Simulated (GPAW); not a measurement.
# O K-edge XANES of K3ClO (Pm)

What does one-electron theory with a core hole give for the O K edge of K3ClO (Pm)?

Method: X-ray absorption from dipole matrix elements to empty bands, plane-wave PAW LDA, in GPAW 26.7.0.

Report form: the programs' logs are mostly left out.

## Step 1: Set-up

It takes space group Pm (No. 6, monoclinic). The conventional cell has a = 5.144 Å, b = 5.137 Å, c = 5.147 Å, α = 90.00°, β = 90.46°, γ = 90.00°. Nearest to K lie 2 O at 2.57 to 2.59 Å and 7 K at 3.46 to 3.69 Å and 4 Cl at 3.54 to 3.74 Å. K has 2 O at 2.57 Å and 4 Cl at 3.52 to 3.79 Å and 8 K at 3.53 to 3.76 Å nearest. Nearest to K lie 2 O at 2.58 Å and 8 K at 3.46 to 3.85 Å and 4 Cl at 3.48 to 3.79 Å. Cl has 12 K at 3.48 to 3.79 Å nearest. Nearest to O lie 6 K at 2.57 to 2.59 Å. Farther neighbours and most contacts between anions are not listed.

Structure file:

```cif
data_structure
_symmetry_space_group_name_H-M 'Pm'
_symmetry_Int_Tables_number 6
_cell_length_a 5.1439
_cell_length_b 5.1368
_cell_length_c 5.1467
_cell_angle_alpha 90.000
_cell_angle_beta 90.456
_cell_angle_gamma 90.000
_cell_volume 135.99
loop_
_atom_site_label
_atom_site_type_symbol
_atom_site_symmetry_multiplicity
_atom_site_Wyckoff_symbol
_atom_site_fract_x
_atom_site_fract_y
_atom_site_fract_z
_atom_site_occupancy
K1 K 1 a 0.51601 0.00000 0.02906 1
K2 K 1 b 0.00298 0.50000 0.96900 1
K3 K 1 a 0.04091 0.00000 0.50022 1
Cl1 Cl 1 b 0.49838 0.50000 0.50161 1
O1 O 1 a 0.01403 0.00000 0.00011 1
```

## Step 2: Ground state of the crystal

A plain self-consistent run shows whether there is a gap, which decides the set-up of the core-hole run.

File scf.py:

```python
import numpy as np
from ase import Atoms
from ase.parallel import parprint, paropen
from gpaw import GPAW, PW, FermiDirac, Mixer, MixerDif, setup_paths
from gpaw.test import gen
setup_paths.insert(0, '.')
gen('O', name='nch1s', xcname='LDA', corehole=(1, 0, 0), write_xml=True)
from gpaw.mpi import world
world.barrier()

atoms = Atoms('K3ClO',
    cell=[[5.14394718, 0, 0],
     [0, 5.13676547, 0],
     [-0.0409568, 0, 5.14652504]],
    scaled_positions=[[0.51601, 0, 0.02905632],
     [0.00297589, 0.5, 0.96900341],
     [0.04090824, 0, 0.50022143],
     [0.49837712, 0.5, 0.5016102],
     [0.01403075, 0, 0.00010864]],
    pbc=True)
atoms.calc = calc = GPAW(legacy_gpaw=True, mode=PW(500), xc='LDA', setups={4: 'nch1s'},
    kpts={'size': (5, 5, 5), 'gamma': True}, occupations=FermiDirac(0.05),
    charge=0, mixer=Mixer(0.1, 5, 50), maxiter=150,
    convergence={'density': 0.0001}, txt='scf.txt')
energy = atoms.get_potential_energy() + calc.get_reference_energy()
ef = calc.get_fermi_level()
out = dict(energy=energy, fermi=ef, forces=atoms.get_forces().tolist())
parprint(f'all-electron energy {energy:.4f} eV, Fermi level {ef:.4f} eV')
ev = np.array([[calc.get_eigenvalues(k, s) for k in range(len(calc.get_ibz_k_points()))] for s in range(calc.get_number_of_spins())])
out['homo'], out['lumo'], out['counts'] = ev[ev < ef].max(), ev[ev > ef].min(), sorted(set((ev < ef).sum((0, 2)).tolist()))
out['filled'] = (ev[:, 0] < ef).sum(1).tolist()
import json
with paropen('out.json', 'w') as f:
    json.dump(out, f)
```

Launch:

```console
OMP_NUM_THREADS=1 mpirun -n 4 gpaw python scf.py
```

The job ended after 18 s (4 MPI ranks of Arm Neoverse V2, shared host; peak memory 0.21 GiB; 73 s of CPU time).

The mesh shows a gap of 0.86 eV, so the hole is first treated in a charged cell, without the excited electron.

## Step 3: Spectrum without a core hole, O atom 5

Without a hole the spectrum is the empty density of states of the right symmetry on the absorber, weighted by matrix elements. It needs only the small cell and serves as the baseline. The data set with a hole of occupation 0 only carries the core orbital.

The absorber has 3 K at 2.57 Å, 2 K at 2.58 Å and 1 K at 2.59 Å (octahedral, site symmetry m).

File xas.py:

```python
import numpy as np
from ase import Atoms
from ase.parallel import parprint, paropen
from gpaw import GPAW, PW, FermiDirac, Mixer, MixerDif, setup_paths
from gpaw.test import gen
setup_paths.insert(0, '.')
gen('O', name='nch1s', xcname='LDA', corehole=(1, 0, 0), write_xml=True)
from gpaw.mpi import world
world.barrier()

atoms = Atoms('K3ClO',
    cell=[[5.14394718, 0, 0],
     [0, 5.13676547, 0],
     [-0.0409568, 0, 5.14652504]],
    scaled_positions=[[0.51601, 0, 0.02905632],
     [0.00297589, 0.5, 0.96900341],
     [0.04090824, 0, 0.50022143],
     [0.49837712, 0.5, 0.5016102],
     [0.01403075, 0, 0.00010864]],
    pbc=True)
atoms.calc = calc = GPAW(legacy_gpaw=True, mode=PW(500), xc='LDA', setups={4: 'nch1s'},
    kpts={'size': (5, 5, 5), 'gamma': True}, occupations=FermiDirac(0.02),
    charge=0, mixer=Mixer(0.1, 5, 50), maxiter=150,
    convergence={'density': 0.0001}, txt='scf.txt')
energy = atoms.get_potential_energy() + calc.get_reference_energy()
ef = calc.get_fermi_level()
out = dict(energy=energy, fermi=ef, forces=atoms.get_forces().tolist())
parprint(f'all-electron energy {energy:.4f} eV, Fermi level {ef:.4f} eV')
ev = np.array([[calc.get_eigenvalues(k, s) for k in range(len(calc.get_ibz_k_points()))] for s in range(calc.get_number_of_spins())])
out['homo'], out['lumo'], out['counts'] = ev[ev < ef].max(), ev[ev > ef].min(), sorted(set((ev < ef).sum((0, 2)).tolist()))
out['filled'] = (ev[:, 0] < ef).sum(1).tolist()

from ase.units import Ha
from gpaw.xas import dipole_matrix_elements
nb = int(calc.get_number_of_electrons() / 2) + 84
top, nb = nb, nb + 8 + nb // 12
nscf = calc.fixed_density(kpts={'size': (5, 5, 5), 'gamma': True}, nbands=nb,
    convergence={'bands': top, 'eigenstates': 1e-5}, maxiter=60, txt='nscf.txt')
cell = atoms.cell.array
ops = [cell.T @ U.T @ np.linalg.inv(cell.T) for U in nscf.wfs.kd.symmetry.op_scc]
filled = [20]  # bands filled in the ground state, by spin
E = np.arange(-25, 34, 0.1)
fwhm = np.interp(E, [4, 25], [0.9, 3.5])
Y, X, zero, highest = 0, 0, 1e9, 1e9
for spin in range(nscf.get_number_of_spins()):
    wfs = nscf.wfs
    A = dipole_matrix_elements(wfs.setups[4])
    eps = np.zeros((wfs.kd.nibzkpts, nb))
    d = np.zeros((3, A.shape[1], wfs.kd.nibzkpts, nb), complex)
    for kpt in wfs.kpt_u:
        if kpt.s == spin and 4 in kpt.P_ani:
            eps[kpt.k] = kpt.eps_n * Ha
            d[:, :, kpt.k] = (kpt.weight * wfs.nspins / 2) ** 0.5 * np.inner(A, kpt.P_ani[4])
    world.sum(eps)
    world.sum(d)
    T = np.einsum('amkn,bmkn->abkn', d, d.conj()).real
    T = sum(np.einsum('ai,ijkn,bj->abkn', R, T, R) for R in ops) / len(ops)
    empty = np.ones_like(eps, bool) & (np.arange(nb) >= filled[spin])
    zero, highest = min(zero, eps[empty].min()), min(highest, eps[:, top - 1].min())
    lines = [(eps, T, empty)] if spin == 0 else lines + [(eps, T, empty)]
for eps, T, empty in lines:
    f = np.einsum('aakn->akn', T).reshape(3, -1)
    x = eps.ravel() - zero
    w = np.interp(x, E, fwhm) / 2.35482
    g = np.exp(-0.5 * ((E[:, None] - x) / w) ** 2) / (w * (2 * np.pi) ** 0.5)
    Y = Y + (f * empty.ravel()) @ g.T
    X = X + (f * ~empty.ravel()) @ g.T
out.update(E=E.round(2).tolist(), xas=Y.tolist(), xes=X.tolist(), zero=zero, valid=highest - zero, nk=len(eps), nb=nb)
for i in range(0, len(E), 10):
    parprint(f'{E[i]:7.2f}', *(f'{v:10.3e}' for v in Y[:, i]))
import json
with paropen('out.json', 'w') as f:
    json.dump(out, f)
```

Launch:

```console
OMP_NUM_THREADS=1 mpirun -n 4 gpaw python xas.py
```

The job ended after 76 s (4 MPI ranks; peak memory 0.35 GiB; 5.1 min of CPU time).

The O K spectrum, O atom 5, no core hole (energy from the lowest empty level; intensity scaled to a mean of 1 over the first 20 eV; polarised curves are means over the symmetry-equivalent atoms):

```csv
E (eV),isotropic,ε ∥ x,ε ∥ y,ε ∥ z
-2.0,0.00,0.00,0.00,0.00
-1.5,0.00,0.00,0.00,0.00
-1.0,0.00,0.00,0.00,0.00
-0.5,0.00,0.00,0.00,0.00
0.0,0.03,0.03,0.03,0.03
0.5,0.12,0.12,0.12,0.12
1.0,0.23,0.24,0.23,0.23
1.5,0.37,0.37,0.37,0.37
2.0,0.44,0.45,0.44,0.45
2.5,0.56,0.56,0.55,0.58
3.0,0.95,0.96,0.96,0.95
3.5,1.21,1.21,1.24,1.17
4.0,1.17,1.17,1.20,1.14
4.5,1.06,1.05,1.07,1.05
5.0,1.07,1.07,1.08,1.05
5.5,1.56,1.57,1.56,1.57
6.0,1.61,1.61,1.60,1.62
6.5,1.06,1.06,1.06,1.08
7.0,0.84,0.85,0.83,0.85
7.5,1.33,1.33,1.32,1.32
8.0,2.18,2.19,2.17,2.17
8.5,2.47,2.48,2.43,2.51
9.0,1.97,1.97,1.90,2.04
9.5,1.45,1.45,1.42,1.49
10.0,1.33,1.32,1.34,1.31
10.5,1.28,1.28,1.31,1.26
11.0,1.14,1.13,1.16,1.12
11.5,1.01,1.01,1.03,1.00
12.0,1.01,1.01,1.03,1.00
12.5,1.07,1.07,1.08,1.07
13.0,1.11,1.11,1.10,1.11
13.5,1.09,1.09,1.08,1.10
14.0,1.01,1.01,1.01,1.01
14.5,0.89,0.89,0.91,0.88
15.0,0.76,0.76,0.78,0.74
15.5,0.67,0.67,0.68,0.65
16.0,0.64,0.63,0.64,0.63
16.5,0.65,0.65,0.65,0.65
17.0,0.68,0.68,0.68,0.68
17.5,0.70,0.70,0.70,0.70
18.0,0.70,0.71,0.70,0.71
18.5,0.70,0.70,0.69,0.70
19.0,0.69,0.69,0.68,0.69
19.5,0.70,0.70,0.69,0.70
20.0,0.73,0.74,0.73,0.73
20.5,0.80,0.81,0.80,0.80
21.0,0.90,0.90,0.90,0.90
21.5,1.00,1.01,1.00,1.01
22.0,1.09,1.09,1.08,1.10
22.5,1.13,1.13,1.13,1.14
23.0,1.12,1.12,1.12,1.13
23.5,1.07,1.06,1.06,1.07
24.0,0.98,0.98,0.98,0.99
24.5,0.89,0.89,0.89,0.89
25.0,0.82,0.82,0.82,0.82
25.5,0.78,0.78,0.78,0.78
26.0,0.77,0.77,0.77,0.77
26.5,0.78,0.78,0.78,0.78
27.0,0.81,0.80,0.81,0.81
27.5,0.84,0.83,0.84,0.84
28.0,0.86,0.86,0.86,0.86
28.5,0.87,0.87,0.88,0.87
29.0,0.88,0.87,0.88,0.87
29.5,0.87,0.87,0.88,0.87
30.0,0.87,0.87,0.87,0.86
30.5,0.86,0.86,0.87,0.86
31.0,0.86,0.86,0.86,0.86
```

Main maxima below 24 eV (height): 3.5 eV (1.21), 5.8 eV (1.70), 8.4 eV (2.49), 13.1 eV (1.11) and 22.7 eV (1.13). A K edge sees empty p states on the absorber.

The same matrix elements for filled bands give the O K emission of O atom 5 (ground-state approximation; energy from the lowest empty level, largest value 1):

```csv
E (eV),emission
-24.00,0.00
-23.25,0.00
-22.50,0.00
-21.75,0.00
-21.00,0.00
-20.25,0.00
-19.50,0.00
-18.75,0.00
-18.00,0.00
-17.25,0.00
-16.50,0.00
-15.75,0.00
-15.00,0.00
-14.25,0.00
-13.50,0.00
-12.75,0.00
-12.00,0.00
-11.25,0.00
-10.50,0.00
-9.75,0.00
-9.00,0.00
-8.25,0.00
-7.50,0.00
-6.75,0.00
-6.00,0.00
-5.25,0.00
-4.50,0.00
-3.75,0.00
-3.00,0.00
-2.25,0.22
-1.50,0.95
-0.75,0.48
0.00,0.01
0.75,0.00
1.50,0.00
2.25,0.00
3.00,0.00
```

Emission maxima: -1.4 eV (1.00).

## Step 4: Reference energy of the supercell

The photon energy needs a difference of total energies, so the cell and mesh of the coming hole run are first run without a hole.

scf.py, as its differences from that of step 2:

```diff
@@ -10,14 +10,19 @@
 
-atoms = Atoms('K3ClO',
-    cell=[[5.14394718, 0, 0],
-     [0, 5.13676547, 0],
-     [-0.0409568, 0, 5.14652504]],
-    scaled_positions=[[0.51601, 0, 0.02905632],
-     [0.00297589, 0.5, 0.96900341],
-     [0.04090824, 0, 0.50022143],
-     [0.49837712, 0.5, 0.5016102],
-     [0.01403075, 0, 0.00010864]],
+atoms = Atoms('K6Cl2O2',
+    cell=[[5.10299038, 0, 5.14652504],
+     [-5.14394718, 5.13676547, 0],
+     [-5.14394718, -5.13676547, 0]],
+    scaled_positions=[[0.02905632, 0.75652316, 0.75652316],
+     [0.02905632, 0.25652316, 0.25652316],
+     [0.96900341, 0.73301376, 0.23301376],
+     [0.96900341, 0.23301376, 0.73301376],
+     [0.50022143, 0.22965659, 0.22965659],
+     [0.50022143, 0.7296566, 0.7296566],
+     [0.5016102, 0.25161654, 0.75161654],
+     [0.5016102, 0.75161654, 0.25161654],
+     [0.00010864, 0.99303895, 0.99303895],
+     [0.00010864, 0.49303895, 0.49303895]],
     pbc=True)
-atoms.calc = calc = GPAW(legacy_gpaw=True, mode=PW(500), xc='LDA', setups={4: 'nch1s'},
-    kpts={'size': (5, 5, 5), 'gamma': True}, occupations=FermiDirac(0.05),
+atoms.calc = calc = GPAW(legacy_gpaw=True, mode=PW(500), xc='LDA', setups={8: 'nch1s'},
+    kpts={'size': (4, 3, 3), 'gamma': True}, occupations=FermiDirac(0.02),
     charge=0, mixer=Mixer(0.1, 5, 50), maxiter=150,
```

Launch:

```console
OMP_NUM_THREADS=1 mpirun -n 4 gpaw python scf.py
```

Wall time 38 s (4 MPI ranks); peak memory 0.3 GiB; 2.5 min of CPU time.

Reference energy: -127176.127 eV with the cores included.

## Step 5: Spectrum with FCH, O atom 5

The holes are 7.2 Å apart. In GPAW the data set carries the hole's charge, so charge=0 means a charged cell and charge=-1 a neutral one. The excited electron is left out and a uniform background balances the charge. After the field has converged, empty bands are computed with the density fixed and the dipole matrix elements are summed.

xas.py, as its differences from that of step 3:

```diff
@@ -6,3 +6,3 @@
 setup_paths.insert(0, '.')
-gen('O', name='nch1s', xcname='LDA', corehole=(1, 0, 0), write_xml=True)
+gen('O', name='fch1s', xcname='LDA', corehole=(1, 0, 1), write_xml=True)
 from gpaw.mpi import world
@@ -10,14 +10,19 @@
 
-atoms = Atoms('K3ClO',
-    cell=[[5.14394718, 0, 0],
-     [0, 5.13676547, 0],
-     [-0.0409568, 0, 5.14652504]],
-    scaled_positions=[[0.51601, 0, 0.02905632],
-     [0.00297589, 0.5, 0.96900341],
-     [0.04090824, 0, 0.50022143],
-     [0.49837712, 0.5, 0.5016102],
-     [0.01403075, 0, 0.00010864]],
+atoms = Atoms('K6Cl2O2',
+    cell=[[5.10299038, 0, 5.14652504],
+     [-5.14394718, 5.13676547, 0],
+     [-5.14394718, -5.13676547, 0]],
+    scaled_positions=[[0.02905632, 0.75652316, 0.75652316],
+     [0.02905632, 0.25652316, 0.25652316],
+     [0.96900341, 0.73301376, 0.23301376],
+     [0.96900341, 0.23301376, 0.73301376],
+     [0.50022143, 0.22965659, 0.22965659],
+     [0.50022143, 0.7296566, 0.7296566],
+     [0.5016102, 0.25161654, 0.75161654],
+     [0.5016102, 0.75161654, 0.25161654],
+     [0.00010864, 0.99303895, 0.99303895],
+     [0.00010864, 0.49303895, 0.49303895]],
     pbc=True)
-atoms.calc = calc = GPAW(legacy_gpaw=True, mode=PW(500), xc='LDA', setups={4: 'nch1s'},
-    kpts={'size': (5, 5, 5), 'gamma': True}, occupations=FermiDirac(0.02),
+atoms.calc = calc = GPAW(legacy_gpaw=True, mode=PW(500), xc='LDA', setups={8: 'fch1s'},
+    kpts={'size': (4, 3, 3), 'gamma': True}, occupations=FermiDirac(0.02),
     charge=0, mixer=Mixer(0.1, 5, 50), maxiter=150,
@@ -34,5 +39,5 @@
 from gpaw.xas import dipole_matrix_elements
-nb = int(calc.get_number_of_electrons() / 2) + 84
+nb = int(calc.get_number_of_electrons() / 2) + 164
 top, nb = nb, nb + 8 + nb // 12
-nscf = calc.fixed_density(kpts={'size': (5, 5, 5), 'gamma': True}, nbands=nb,
+nscf = calc.fixed_density(kpts={'size': (5, 4, 4), 'gamma': True}, nbands=nb,
     convergence={'bands': top, 'eigenstates': 1e-5}, maxiter=60, txt='nscf.txt')
@@ -40,4 +45,4 @@
 ops = [cell.T @ U.T @ np.linalg.inv(cell.T) for U in nscf.wfs.kd.symmetry.op_scc]
-filled = [20]  # bands filled in the ground state, by spin
-E = np.arange(-25, 34, 0.1)
+filled = [40]  # bands filled in the ground state, by spin
+E = np.arange(-6, 34, 0.1)
 fwhm = np.interp(E, [4, 25], [0.9, 3.5])
@@ -46,3 +51,3 @@
     wfs = nscf.wfs
-    A = dipole_matrix_elements(wfs.setups[4])
+    A = dipole_matrix_elements(wfs.setups[8])
     eps = np.zeros((wfs.kd.nibzkpts, nb))
@@ -50,5 +55,5 @@
     for kpt in wfs.kpt_u:
-        if kpt.s == spin and 4 in kpt.P_ani:
+        if kpt.s == spin and 8 in kpt.P_ani:
             eps[kpt.k] = kpt.eps_n * Ha
-            d[:, :, kpt.k] = (kpt.weight * wfs.nspins / 2) ** 0.5 * np.inner(A, kpt.P_ani[4])
+            d[:, :, kpt.k] = (kpt.weight * wfs.nspins / 2) ** 0.5 * np.inner(A, kpt.P_ani[8])
     world.sum(eps)
```

Launch:

```console
OMP_NUM_THREADS=1 mpirun -n 4 gpaw python xas.py
```

Run time: 5.2 min. Hardware: 4 MPI ranks; peak memory 0.62 GiB.

The O K spectrum, O atom 5, full core hole (charged cell) (energy from the lowest empty level; intensity scaled to a mean of 1 over the first 20 eV):

```csv
E (eV),intensity
-2.0,0.00
-1.5,0.00
-1.0,0.00
-0.5,0.00
0.0,0.01
0.5,0.04
1.0,0.11
1.5,0.20
2.0,0.33
2.5,0.70
3.0,1.18
3.5,1.24
4.0,1.30
4.5,1.22
5.0,1.37
5.5,1.64
6.0,1.32
6.5,1.10
7.0,1.57
7.5,2.36
8.0,2.44
8.5,1.73
9.0,1.15
9.5,1.01
10.0,1.00
10.5,0.91
11.0,0.84
11.5,0.90
12.0,1.01
12.5,1.08
13.0,1.07
13.5,1.01
14.0,0.92
14.5,0.80
15.0,0.70
15.5,0.66
16.0,0.68
16.5,0.73
17.0,0.78
17.5,0.81
18.0,0.83
18.5,0.84
19.0,0.88
19.5,0.94
20.0,1.03
20.5,1.15
21.0,1.26
21.5,1.34
22.0,1.37
22.5,1.33
23.0,1.25
23.5,1.13
24.0,1.02
24.5,0.93
25.0,0.88
25.5,0.87
26.0,0.88
26.5,0.92
27.0,0.95
27.5,0.98
28.0,1.01
28.5,1.02
29.0,1.02
29.5,1.01
30.0,1.00
30.5,0.99
```

Main maxima below 24 eV (height): 4.1 eV (1.31), 5.5 eV (1.64), 7.8 eV (2.53), 12.7 eV (1.09) and 22.0 eV (1.37). 

The hole costs E(hole) − E(ground) = 527.94 eV, and the lowest empty level of the hole cell on the spectrum's mesh lies at 3.66 eV, which puts the zero at 531.60 eV. One term is added: -8.83 eV, since the hole is spin-paired here and a spin-polarised one costs that much less in the free atom (computed apart). The photon energy is then 522.77 eV. The functional and the charged cell's background leave an error in such absolute values: in the free atom LDA prices this hole 4.1 eV below PBE (computed apart), and PBE is itself good to a few eV.

## Step 6: Excitation energy, O atom 5

With the excited electron kept in the cell the system stays neutral, and the energy difference is an excitation energy by itself. In a small cell that electron takes up a good share of the lowest empty band, or all of one, which shifts the value from the true onset.

Changed against the first core-hole run: core hole to XCH, with the smearing that suits a partly filled band.

scf.py, as its differences from that of step 4:

```diff
@@ -6,3 +6,3 @@
 setup_paths.insert(0, '.')
-gen('O', name='nch1s', xcname='LDA', corehole=(1, 0, 0), write_xml=True)
+gen('O', name='fch1s', xcname='LDA', corehole=(1, 0, 1), write_xml=True)
 from gpaw.mpi import world
@@ -25,5 +25,5 @@
     pbc=True)
-atoms.calc = calc = GPAW(legacy_gpaw=True, mode=PW(500), xc='LDA', setups={8: 'nch1s'},
-    kpts={'size': (4, 3, 3), 'gamma': True}, occupations=FermiDirac(0.02),
-    charge=0, mixer=Mixer(0.1, 5, 50), maxiter=150,
+atoms.calc = calc = GPAW(legacy_gpaw=True, mode=PW(500), xc='LDA', setups={8: 'fch1s'},
+    kpts={'size': (4, 3, 3), 'gamma': True}, occupations=FermiDirac(0.04),
+    charge=-1, mixer=Mixer(0.1, 5, 50), maxiter=150,
     convergence={'density': 0.0001}, txt='scf.txt')
```

Launch:

```console
OMP_NUM_THREADS=1 mpirun -n 4 gpaw python scf.py
```

Elapsed: 36 s, on 4 MPI ranks; peak memory 0.3 GiB; 2.4 min of CPU time.

The total-energy difference is 532.36 eV. With the free-atom term of -8.83 eV for this edge, the photon energy is 523.53 eV.

## Step 7: Reference energy of the cell

The cell and mesh change for the next run, so it gets a reference energy of its own.

File scf.py:

```python
import numpy as np
from ase import Atoms
from ase.parallel import parprint, paropen
from gpaw import GPAW, PW, FermiDirac, Mixer, MixerDif, setup_paths
from gpaw.test import gen
setup_paths.insert(0, '.')
gen('O', name='nch1s', xcname='LDA', corehole=(1, 0, 0), write_xml=True)
from gpaw.mpi import world
world.barrier()

atoms = Atoms('K3ClO',
    cell=[[0, -5.13676547, 0],
     [-5.14394718, 0, 0],
     [0.0409568, 0, -5.14652504]],
    scaled_positions=[[0, 0.48399, 0.97094368],
     [0.5, 0.99702411, 0.03099659],
     [0, 0.95909176, 0.49977857],
     [0.5, 0.50162288, 0.4983898],
     [0, 0.98596925, 0.99989136]],
    pbc=True)
atoms.calc = calc = GPAW(legacy_gpaw=True, mode=PW(500), xc='LDA', setups={4: 'nch1s'},
    kpts={'size': (4, 4, 4), 'gamma': True}, occupations=FermiDirac(0.02),
    charge=0, mixer=Mixer(0.1, 5, 50), maxiter=150,
    convergence={'density': 0.0001}, txt='scf.txt')
energy = atoms.get_potential_energy() + calc.get_reference_energy()
ef = calc.get_fermi_level()
out = dict(energy=energy, fermi=ef, forces=atoms.get_forces().tolist())
parprint(f'all-electron energy {energy:.4f} eV, Fermi level {ef:.4f} eV')
ev = np.array([[calc.get_eigenvalues(k, s) for k in range(len(calc.get_ibz_k_points()))] for s in range(calc.get_number_of_spins())])
out['homo'], out['lumo'], out['counts'] = ev[ev < ef].max(), ev[ev > ef].min(), sorted(set((ev < ef).sum((0, 2)).tolist()))
out['filled'] = (ev[:, 0] < ef).sum(1).tolist()
import json
with paropen('out.json', 'w') as f:
    json.dump(out, f)
```

Wall time 15 s (4 MPI ranks); peak memory 0.2 GiB; 60 s of CPU time.

Reference energy: -63588.063 eV with the cores included.

(Part 1 of 2 ends here.)

[Logs are printed without paths, hosts, clocks, repeated set-up lines and the standing remarks that a program may print on its own settings, such as how far it seeks lower states.]

[Hosts, paths, dates, database ids (printed as entryN), source tags and the programs' standing remarks are cut or masked in the printed files.]

[Lists of maxima count a maximum above −3 eV only where it reaches 4 % of the highest in the window and stands out from its surroundings by 2 % of it (1.5 % where it reaches 55 %); shoulders and weaker maxima are passed over, and of the rest the first, up to two pre-edge ones and the few strongest are named.]
